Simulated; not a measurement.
# Quasiparticle gap of GeH (chair-type functionalised monolayer)

Aim: the quasiparticle gap of GeH (chair-type functionalised monolayer), starting from LDA.

Program: an electronic-structure code. Level of theory: LDA, then G0W0 on it, plane waves, PAW. Results are calculated unless marked as measured.

## Step 1: Starting point

The cell holds 4 atoms: 2 Ge and 2 H. Its edges and angles: a = 3.919 Å, b = 3.919 Å, c = 34.800 Å, α = 90.0°, β = 90.0°, γ = 120.0°. It derives from Ge1H1. Vacuum lies along c.

The start is a generated structure, not a measured one. The Coulomb interaction is cut off across the vacuum.

The logs state that the PAW files were generated under PBE.

## Step 2: Relaxing the structure

The structure is relaxed first.

This step: DFT, LDA, plane waves, PAW; PAW set soft_1.

The input, input.yaml:

```yaml
crystal:
  lattice:
    - [3.9192, 0.0, 0.0]
    - [-1.9596, 3.3941267625, 0.0]
    - [0.0, 0.0, 34.8]
  atoms:
    - { symbol: Ge, position: [0.3333333333, 0.6666666667, 0.5114942529] }
    - { symbol: Ge, position: [0.6666666667, 0.3333333333, 0.4885057471] }
    - { symbol: H, position: [0.3333333333, 0.6666666667, 0.5543936782] }
    - { symbol: H, position: [0.6666666667, 0.3333333333, 0.4456063218] }
  periodic: [true, true, false]
kpoints:
  mp_grid: { grid: [6, 6, 1] }
hamiltonian:
  xc: lda
  pseudopotentials: { kind: paw, paw: { folder: soft_1 }, xc_functional: pbe }
scf:
  occupations: { method: fermi_dirac, width: 0.02 }
relax:
  f_tol: 0.01
  max_steps: 100
  cell: {}
output:
  write_density: true
  write_potential: true
  elf: true
  volumetric_format: npy
```

Run with:

```bash
$ dft run input.yaml --threads 2 --pin off --max-ram 73728MiB --backend cuda --events-out ev --progress --plain --runs-dir out --devices 1 --max-vram 13GiB
```

Numbers of over 12 decimals in the logs are rounded to 6 here.

Log:

```text
GPUs: using 1 of 1 available (devices: 1).
Engine: dft, x86_64-unknown-linux-gnu
Pseudopotentials: kind: paw
Pseudopotential: Ge, paw, valence charge 14, recommended cutoff 420 eV (normal), soft_1/Ge.paw
Pseudopotential: H, paw, valence charge 1, recommended cutoff 420 eV (normal), soft_1/H.paw
Functional definition: SPW92
  exchange = slater_x
  correlation = pw_c
device memory: the entry about to start is reckoned to put 2.0 GiB on a device that reports 42.3 GiB free (of which the cap on the GPU budget leaves the run 13.0 GiB)
GPU FFT provider: cuFFT
GPU libraries: cuBLAS 13.8.2, cuFFT 12.4.0, cuSOLVER 12.3.4
Crystal: 4 atoms, lattice volume = 462.919 Å³
Basis set: ecut = 420 eV, 9189 PW (Γ)
Bands: 19, of which v1, the nominal top of the filled ones, is band 15 counted from 1 (14 counted from 0)
Symmetry: 12 space group operations
Space group: P-3m1 (ITA 164), of the structure as read, at distance tolerance 7.7e-5 Å
k-points: 7 of 36
Non-local potential: Ge, projectors of the file, l = 0: 2, l = 1: 2, l = 2: 3, l = 3: 1
Non-local potential: H, projectors of the file, l = 0: 2, l = 1: 1
PAW form: soft (Blöchl's): semilocal exchange-correlation on the pseudo side does not see the compensation charge
PAW frozen core: Ge, regenerated for the run's functional, and the local potential with it (the file was generated under x = pbe(κ = 0.804, μ = 0.219515), c = pbe(β = 0.066725))
PAW one-centre angular grid: Ge, 590 points (default); XC on 64 Gauss nodes
PAW one-centre angular grid: H, 110 points (default); XC on 64 Gauss nodes
Initial density: superposition of atomic densities (neutral atoms: chi_scale 0, normalization atom)
Initial wavefunctions: pseudopotential atomic-orbital guess
GPU buffer pool allocated for 174960 grid points (all kernels)
GPU transforms: local potential and band sums: pruned to the plane-wave sphere, on 25×27×240
Functional: x = slater, c = lda
SCF iter   1: F=—  HF=-8462.694797 eV  |F-HF|=—  |Δ(HF+E_count)|=         —  Δρ=2.07e-2  dr2=1.86e0  ethr=3.10e-3  ⟨swp⟩=10.4  Hψ=897  notcnv=0
preconditioner: auto → Resta (q_TF=auto, 1.729 Å⁻¹)  ε∞=1.3  [insulator: Δε(μ)=1.607 eV  Ē_g=9.965 eV  σ=0.020 eV  W_gap=1.00  n_scr=18 (ndim 8)  ℏωp=5.5 eV  f_vac=0.812  D(μ)=0.00/eV (n_scr^D=0)  ε∞_Penn≈1.3  vacuum switching on, ρ_ref=7.2e-3 e/Å³]
SCF iter   2: F=—  HF=-8462.102100 eV  |F-HF|=—  |Δ(HF+E_count)|=   5.93e-1  Δρ=8.54e-3  dr2=2.98e-1  ethr=3.10e-3  ⟨swp⟩=3.4  Hψ=276  notcnv=0
SCF iter   3: F=—  HF=-8461.997096 eV  |F-HF|=—  |Δ(HF+E_count)|=   1.05e-1  Δρ=1.13e-3  dr2=2.26e-3  ethr=9.94e-4  ⟨swp⟩=4.0  Hψ=271  notcnv=0
SCF iter   4: F=—  HF=-8461.995735 eV  |F-HF|=—  |Δ(HF+E_count)|=   1.36e-3  Δρ=3.14e-4  dr2=2.50e-4  ethr=7.52e-6  ⟨swp⟩=3.3  Hψ=322  notcnv=0
SCF iter   5: F=—  HF=-8461.995703 eV  |F-HF|=—  |Δ(HF+E_count)|=   3.19e-5  Δρ=1.19e-4  dr2=4.29e-5  ethr=8.35e-7  ⟨swp⟩=2.1  Hψ=234  notcnv=0
SCF iter   6: F=—  HF=-8461.995763 eV  |F-HF|=—  |Δ(HF+E_count)|=   5.99e-5  Δρ=2.52e-5  dr2=2.99e-6  ethr=1.43e-7  ⟨swp⟩=2.0  Hψ=238  notcnv=0
SCF iter   7: F=—  HF=-8461.995761 eV  |F-HF|=—  |Δ(HF+E_count)|=   1.56e-6  Δρ=5.93e-6  dr2=1.16e-7  ethr=9.97e-9  ⟨swp⟩=2.3  Hψ=240  notcnv=0
SCF iter   8: F=-8461.995761 eV  HF=-8461.995761 eV  |F-HF|=1.44e-9  |Δ(HF+E_count)|=   4.34e-8  Δρ=7.65e-7  dr2=3.91e-9  ethr=3.33e-10  ⟨swp⟩=11.4  Hψ=1133  notcnv=0
SCF 1 converged in 8 iterations: F = -8461.995761 eV  dr2 = 3.91e-9
  Residual-converged pass: ⟨swp⟩=1.0  Hψ=161  notcnv=0  max |occ|·‖R‖ = 6.7e-9 eV (tolerance 1.0e-8 eV)  dr2=3.91e-9  dr2_onsite=3.85e-10  max |Δocc| = 1.6e-25
  greatest PAW one-centre occupation: 0.998 electrons in one spin orbital (limit 2), on the Ge atom at site 1 (counted from 0), in its partial waves of l = 2
relax step   1: F+E_penalty+E_count = -8461.99576128 eV  Δ(F+E_penalty+E_count) = +0.000e0 eV  max|allowed force component| = 1.086e0 eV/Å  Δτ_max = 0.0000 Å  P = +0.410 N/m  Ω = 462.919 Å³  fix = [c, alpha, beta]  reactions: c +0.000 N/m  (8 SCF iters, dr2 threshold 1.00e-7 eV, accepted)
[...]
relax step   2: F+E_penalty+E_count = -8462.03864257 eV  Δ(F+E_penalty+E_count) = -4.288e-2 eV  max|allowed force component| = 2.570e-1 eV/Å  Δτ_max = 0.0445 Å  P = +0.350 N/m  Ω = 471.388 Å³  energy of the carried Pulay correction = -5.577e-4 eV  fix = [c, alpha, beta]  reactions: c +0.000 N/m  (5 SCF iters, dr2 threshold 4.00e-7 eV, accepted)
[...]
relax step   3: F+E_penalty+E_count = -8462.04495295 eV  Δ(F+E_penalty+E_count) = -6.310e-3 eV  max|allowed force component| = 1.811e-2 eV/Å  Δτ_max = 0.0280 Å  P = +0.166 N/m  Ω = 471.798 Å³  energy of the carried Pulay correction = -5.845e-4 eV  fix = [c, alpha, beta]  reactions: c +0.000 N/m  (5 SCF iters, dr2 threshold 4.00e-7 eV, accepted)
[...]
relax step   4: F+E_penalty+E_count = -8462.04513813 eV  Δ(F+E_penalty+E_count) = -1.852e-4 eV  max|allowed force component| = 1.768e-2 eV/Å  Δτ_max = 0.0019 Å  P = +0.085 N/m  Ω = 473.008 Å³  energy of the carried Pulay correction = -6.633e-4 eV  fix = [c, alpha, beta]  reactions: c +0.000 N/m  (4 SCF iters, dr2 threshold 3.61e-8 eV, accepted)
[...]
relax step   5: F+E_penalty+E_count = -8462.04515889 eV  Δ(F+E_penalty+E_count) = -2.076e-5 eV  max|allowed force component| = 4.125e-4 eV/Å  Δτ_max = 0.0005 Å  P = +0.008 N/m  Ω = 473.950 Å³  energy of the carried Pulay correction = -7.244e-4 eV  fix = [c, alpha, beta]  reactions: c +0.000 N/m  (4 SCF iters, dr2 threshold 1.95e-8 eV, accepted)
[...]
relax step   6: F+E_penalty+E_count = -8462.04591317 eV  Δ(F+E_penalty+E_count) = -7.543e-4 eV  max|allowed force component| = 6.782e-4 eV/Å  Δτ_max = 0.0000 Å  P = +0.011 N/m  Ω = 473.950 Å³  fix = [c, alpha, beta]  reactions: c +0.000 N/m  stress off target by 1.13e-2 N/m on what of the cell is left free  SCF on the basis re-selected at this cell (its energy is not comparable with the rows above)  (6 SCF iters)
basis re-selected at this cell: Δ(F+E_penalty+E_count) = -7.543e-4 eV, ΔP = +0.004 N/m vs the last step (what re-selecting the basis moved, of the pressure what is left beyond the Pulay correction that the steps carried, after the strain that the cell walked since its last selection, with what the two solves' SCF thresholds leave and, on support functions, any second-order correction that the steps lacked; it is no m [...]
WARN: The output density's exchange-correlation potential varies sharply where the density is thin. Do not read a vacuum level from v_tot or v_xc, or from such a field of the output density. On a cell that repeats whose density bears no net charge and no dipole along the vacuum's axis use v_es (v_loc + v_h of the components); under efield.dipole_correction with no amplitude use v_es + v_field, which holds any externa [...]
SCF converged after 6 iterations
Free energy (F): -8462.045913 eV
Harris-Foulkes:  -8462.045913 eV  (|F-HF|=2.56e-9)
Internal energy: -8462.045913 eV  (E = F + TS)
E sigma→0 (E₀):  -8462.045913 eV
Fermi energy:    -4.337946 eV
--- Per-component energies (eV) ---
  E_band       = -679.963319
  E_kinetic    = 212.011321
  E_local      = -51460.065011  (includes V_loc(G=0)·N_el)
  E_nonlocal   = 445.410804
  E_hartree    = 25435.762855
  E_xc         = -158.965344
  E_vxc        = -152.414003  (∫ρ·V_xc dr)
  E_paw        = -3872.580832  (= ΣΔE_a)
  E_vpaw       = -596.430471  (= ΣTr[D̂ρ^β])
  E_aug_tail   = -0.001776  (compensation charges beyond the density's cutoff)
  E_ewald      = 20932.565418
  E_core_change = 3.816653  (= ΣΔE_core)
  E_smearing   = -0.000000  (= −TS)
  E_closure    = -0.000000  (closes the sum)
  Σ components = -8462.045913   (vs F -8462.045913, Δ=0.00e0)
--- Forces (eV/Å), atoms counted from 1 ---
  atom   1  Ge     0.00000000    -0.00000000     0.00002551
  atom   2  Ge    -0.00000000     0.00000000    -0.00002551
  atom   3  H      0.00000000     0.00000000    -0.00067817
  atom   4  H     -0.00000000    -0.00000000     0.00067817
  max |Σ_I F_I| component: 1.08e-19 eV/Å
--- 2D stress c σ (N/m, compression-positive) ---
        0.011294      -0.000000      -0.000000
       -0.000000       0.011294      -0.000000
       -0.000000      -0.000000       0.000000
  P = ½ c Tr σ = 0.0113 N/m
--- Band table (eV; the first three rows and the last of 7) ---
  k-point 0: bands = [... 11 lower, -11.3064, -7.4315, -4.9676, -4.9676, -3.7222, -1.2116, -0.7593, -0.7593]
  k-point 1: bands = [... 11 lower, -11.3243, -7.4560, -7.0755, -5.5282, -2.4608, -0.9455 (-0.9455°), -0.7859, 0.1166]
  k-point 2: bands = [... 11 lower, -11.8933, -8.5834, -7.5758, -6.2953, -2.9227, -0.8567, -0.3583, 0.6573]
  k-point 6: bands = [... 11 lower, -13.5661, -8.4889, -8.0654, -8.0654, -0.8848, -0.4355, -0.4355, 2.0943]
  ° read free of the cell's end (the report's vacuum.weakly_bound_levels)
--- Relaxed structure (5 steps of the walk, 5 accepted, 1 SCFs on fresh bases) ---
  F+E_penalty+E_count = -8462.04591317 eV   max|allowed force component| = 6.782e-4 eV/Å   (the final SCF, on the basis selected at the relaxed cell)
  cell:  # Å, volume = 473.9501 Å³
    - [3.965622, 0.0, 0]
    - [-1.982811, 3.434330, 0]
    - [0, 0, 34.8]
  atoms:
    - { symbol: Ge, position: [0.333333, 0.666667, 0.510497] }
    - { symbol: Ge, position: [0.666667, 0.333333, 0.489503] }
    - { symbol: H, position: [0.333333, 0.666667, 0.554769] }
    - { symbol: H, position: [0.666667, 0.333333, 0.445231] }
```

Run time: 11 s. Hardware: 1 × NVIDIA H100 80GB HBM3 (shared by 6 runs) with 2 threads of AMD EPYC 7R13 (Zen 3), shared host; peak memory 1 GiB; 11 s of CPU time.

Relaxation path:

```csv
step,energy less that of the first step (eV),largest force component (eV/Å),volume (Å³)
1,0.0000,1.0861,462.92
2,-0.0429,0.2570,471.39
3,-0.0492,0.0181,471.80
4,-0.0494,0.0177,473.01
5,-0.0494,0.0004,473.95
6*,-0.0502,0.0007,473.95
```

Relaxation steps marked * repeat the geometry before them on a plane-wave basis chosen anew for their cell, so energy and pressure can jump there.

The run keeps the 12 symmetry operations that it works with, so distortions that break them were not tested.

```csv
cell as run,before,after,change
a (Å),3.919,3.966,+1.2 %
b (Å),3.919,3.966,+1.2 %
```

The atoms that moved most (Å, along periodic axes as changes of fractional coordinates times the final cell, across vacuum about the mean position):

```csv
atom,dx,dy,dz,length
Ge2,0.000,0.000,0.035,0.035
Ge1,0.000,0.000,-0.035,0.035
H4,0.000,0.000,-0.013,0.013
H3,0.000,0.000,0.013,0.013
```

The program's warnings for this run: band table not solved further; xc potential rough in thin density.

## Step 3: Bands along the symmetry lines

Levels along a band path and on the mesh show where this functional puts the band edges.

The cell differs from the one that the last finished run ended in (c 34.800 → 30.800 Å).

The input, input.yaml:

```yaml
crystal:
  lattice:
    - [3.9656224036, 0.0, 0.0]
    - [-1.9828112018, 3.4343297434, 0.0]
    - [0.0, 0.0, 30.8]
  atoms:
    - { symbol: Ge, position: [0.3333333333, 0.6666666667, 0.5118603261] }
    - { symbol: Ge, position: [0.6666666667, 0.3333333333, 0.4881396739] }
    - { symbol: H, position: [0.3333333333, 0.6666666667, 0.5618823602] }
    - { symbol: H, position: [0.6666666667, 0.3333333333, 0.4381176398] }
  periodic: [true, true, false]
kpoints:
  mp_grid: { grid: [6, 6, 1] }
  band_path:
    path:
      - [0, 0, 0]
      - [0.5, 0, 0]
      - [0.3333333333333, 0.3333333333333, 0]
      - [0, 0, 0]
    npoints: 10
hamiltonian:
  xc: lda
  pseudopotentials: { kind: paw, paw: { folder: soft_1 }, xc_functional: pbe }
scf:
  occupations: { method: fermi_dirac, width: 0.02 }
  n_extra_bands: 5
output:
  eigenvalues: true
  forces: true
  stress: true
  write_density: true
  write_potential: true
  elf: true
  volumetric_format: npy
```

Log:

```text
[...]
GPUs: using 1 of 1 available (devices: 1).
[...]
GPU FFT provider: cuFFT
GPU libraries: cuBLAS 13.8.2, cuFFT 12.4.0, cuSOLVER 12.3.4
Crystal: 4 atoms, lattice volume = 419.473 Å³
Basis set: ecut = 420 eV, 8275 PW (Γ)
Bands: 20, of which v1, the nominal top of the filled ones, is band 15 counted from 1 (14 counted from 0)
Symmetry: 12 space group operations
[...]
k-points: 7 of 36
[...]
GPU buffer pool allocated for 157464 grid points (all kernels)
[...]
SCF iter   1: F=—  HF=-8462.674740 eV  |F-HF|=—  |Δ(HF+E_count)|=         —  Δρ=2.09e-2  dr2=1.72e0  ethr=3.10e-3  ⟨swp⟩=10.3  Hψ=946  notcnv=0
[...]
SCF iter   8: F=-8462.045873 eV  HF=-8462.045873 eV  |F-HF|=3.76e-9  |Δ(HF+E_count)|=   4.50e-8  Δρ=9.25e-7  dr2=1.97e-9  ethr=2.49e-10  ⟨swp⟩=10.1  Hψ=993  notcnv=0
SCF 1 converged in 8 iterations: F = -8462.045873 eV  dr2 = 1.97e-9
[...]
NSCF: frozen V_eff on 31 k-points, pencils in batches of 32, up to order 88
[...]
SCF converged after 8 iterations
Free energy (F): -8462.045873 eV
[...]
Internal energy: -8462.045873 eV  (E = F + TS)
E sigma→0 (E₀):  -8462.045873 eV
Fermi energy:    -4.337964 eV
[...]
--- Forces (eV/Å), atoms counted from 1 ---
  atom   1  Ge     0.00000000     0.00000000    -0.00009387
  atom   2  Ge    -0.00000000    -0.00000000     0.00009387
  atom   3  H      0.00000000    -0.00000000    -0.00059550
  atom   4  H     -0.00000000     0.00000000     0.00059550
  max |Σ_I F_I| component: 1.84e-17 eV/Å
--- 2D stress c σ (N/m, compression-positive) ---
        0.011329       0.000000       0.000000
        0.000000       0.011329       0.000000
        0.000000       0.000000       0.000000
  P = ½ c Tr σ = 0.0113 N/m
--- Band table (eV; the first three rows and the last of 7) ---
  k-point 0: bands = [... 11 lower, -11.3064, -7.4315, -4.9676, -4.9676, -3.7222, -1.2117 (-1.2117°), -0.7593, -0.7593, ... 1 higher]
  k-point 1: bands = [... 11 lower, -11.3244, -7.4561, -7.0755, -5.5282, -2.4609, -0.9456 (-0.9456°), -0.7860 (-0.7860°), 0.1194, ... 1 higher]
  k-point 2: bands = [... 11 lower, -11.8933, -8.5835, -7.5758, -6.2954, -2.9227, -0.8568, -0.3583 (-0.3583°), 0.6574, ... 1 higher]
  k-point 6: bands = [... 11 lower, -13.5662, -8.4889, -8.0655, -8.0655, -0.8848, -0.4355, -0.4355, 2.0942, ... 1 higher]
  ° read free of the cell's end (the report's vacuum.weakly_bound_levels)
```

It took 6.8 s on 1 × NVIDIA H100 80GB HBM3 (shared by 6 runs) with 2 threads; peak memory 1 GiB; 6 s of CPU time.

Numbers from this step:

```yaml
filled_bands: 15
gap: 1.245 eV
valence_top_at: Γ
conduction_bottom_at: Γ
least_direct_gap: 1.245 eV
cell_height: 30.80 Å
thickness_between_outer_atoms: 3.812 Å
ionisation_potential_top_face: 4.968 eV
electron_affinity_top_face: 3.722 eV
```

Over mesh and path the gap is 1.245 eV, direct, at k = Γ. The program's warnings for this run: xc potential rough in thin density.

Electronic bands along the path, in eV, zero at the top of the highest nominally filled band:

```csv
point,band 12,band 13,band 14,band 15,band 16,band 17,band 18,band 19
Γ,-6.34,-2.46,0.00,0.00,1.25,3.76,4.21,4.21
halfway,-6.51,-3.10,-2.51,-0.98,2.27,4.31,4.42,5.59
M,-7.86,-3.75,-2.80,-1.63,1.93,3.60,4.65,6.69
halfway,-8.00,-3.63,-2.86,-2.63,3.67,3.78,4.84,5.22
K,-8.60,-3.52,-3.10,-3.10,4.08,4.53,4.53,7.06
halfway,-6.64,-3.21,-2.61,-1.71,3.72,3.90,4.47,5.37
Γ,-6.34,-2.46,0.00,0.00,1.25,3.76,4.21,4.21
```

The electronic bands as a text plot (rows in eV, shown from -8.0 to 4.5 only):

```
    4.2 |+++++++++++++++            ++++++++++++++++  +++++  ++++
    3.7 |+++++          +++++++++++++             +++++++++++++++
    3.2 |                         +                      ++
    2.6 |     ++++              ++                         ++
    2.1 |   ++    ++++++++++++++
    1.6 | ++                                                 +++
    1.1 |+                                                      +
    0.6 |
    0.0 |***                                                 ****
   -0.5 | ********                                         *****
   -1.0 |   **    ****                                *****
   -1.5 |             *********                     **     **
   -2.0 |     **               ***                **     **
   -2.6 |***********************  **         ********************
   -3.1 |         **            ******************  **
   -3.6 |           ********************************
   -4.1 |
   -4.6 |
   -5.1 |
   -5.7 |
   -6.2 |*********                                       ********
   -6.7 |         ****                            *******
   -7.2 |             ****                     ***
   -7.7 |                 **********         **
         Γ                   M           K                      Γ
```

Electrostatic potential energy in the ca plane at fractional y = 0.333, with atoms of Ge and H within 0.2 Å of it. With pseudopotentials it is smooth inside the atoms' cores, unlike the true potential.

Ten even steps from '0' (-24 eV) to '9' (0 eV), each cell a mean:
```
99999999999999999999997645789999999999999999
99999999999999999998774000379999999999999999
99999999999999999983030000068999999999999999
99999999999999999982030010058999999999999999
99999999999999999998773000278999999999999999
99999999999999999999987534689999999999999999
99999999999999999999999877788999999999999999
99999999999999999999999987778999999999999999
99999999999999999999999987778999999999999999
99999999999999999999999887788999999999999999
```
Columns run along c (16.0 Å, from fractional 0.20 to 0.72 of the cell; values clipped at the 3rd and 97th percentile), rows up along a (4.0 Å). Atoms in or near the plane, at fractional coordinates: Ge at (0.49, 0.67), H at (0.44, 0.67).

Valence density in the ca plane at fractional y = 0.333, with atoms of Ge and H within 0.2 Å of it. It is the smooth field of the valence electrons, not physical close to the nuclei.

Values in units of 1e0 e/Å³, 6 rows by 16 columns, each cell a mean:
```
0.0 0.0 0.0 0.0 0.0 0.0 0.0 0.2 0.5 0.5 0.1 0.0 0.0 0.0 0.0 0.0
0.0 0.0 0.0 0.0 0.0 0.0 0.1 0.8 9.6 6.1 0.1 0.0 0.0 0.0 0.0 0.0
0.0 0.0 0.0 0.0 0.0 0.0 0.1 0.6 5.2 3.4 0.1 0.0 0.0 0.0 0.0 0.0
0.0 0.0 0.0 0.0 0.0 0.0 0.0 0.1 0.3 0.3 0.1 0.0 0.0 0.0 0.0 0.0
0.0 0.0 0.0 0.0 0.0 0.0 0.0 0.0 0.1 0.2 0.1 0.0 0.0 0.0 0.0 0.0
0.0 0.0 0.0 0.0 0.0 0.0 0.0 0.0 0.1 0.2 0.1 0.0 0.0 0.0 0.0 0.0
```
Columns run along c (16.0 Å, from fractional 0.20 to 0.72 of the cell), rows up along a (4.0 Å). Atoms in or near the plane, at fractional coordinates: Ge at (0.49, 0.67), H at (0.44, 0.67).

[end of part 1 of 2]

[Paths, hosts, dates, memory and timing lines, banners, echoed tables and standing remarks are left out of the program output.]

[Logs are printed without paths, hosts, clocks, repeated set-up lines and the standing remarks that a program may print on its own settings, such as how far it seeks lower states.]

[Runs of the session that timed out or met a known fault of the program may be left out.]

[Cells called generated may have been cut or substituted from an entry of the Crystallography Open Database or the Materials Project.]

[Hosts, paths, dates, database ids (printed as entryN), source tags and the programs' standing remarks are cut or masked in the printed files.]
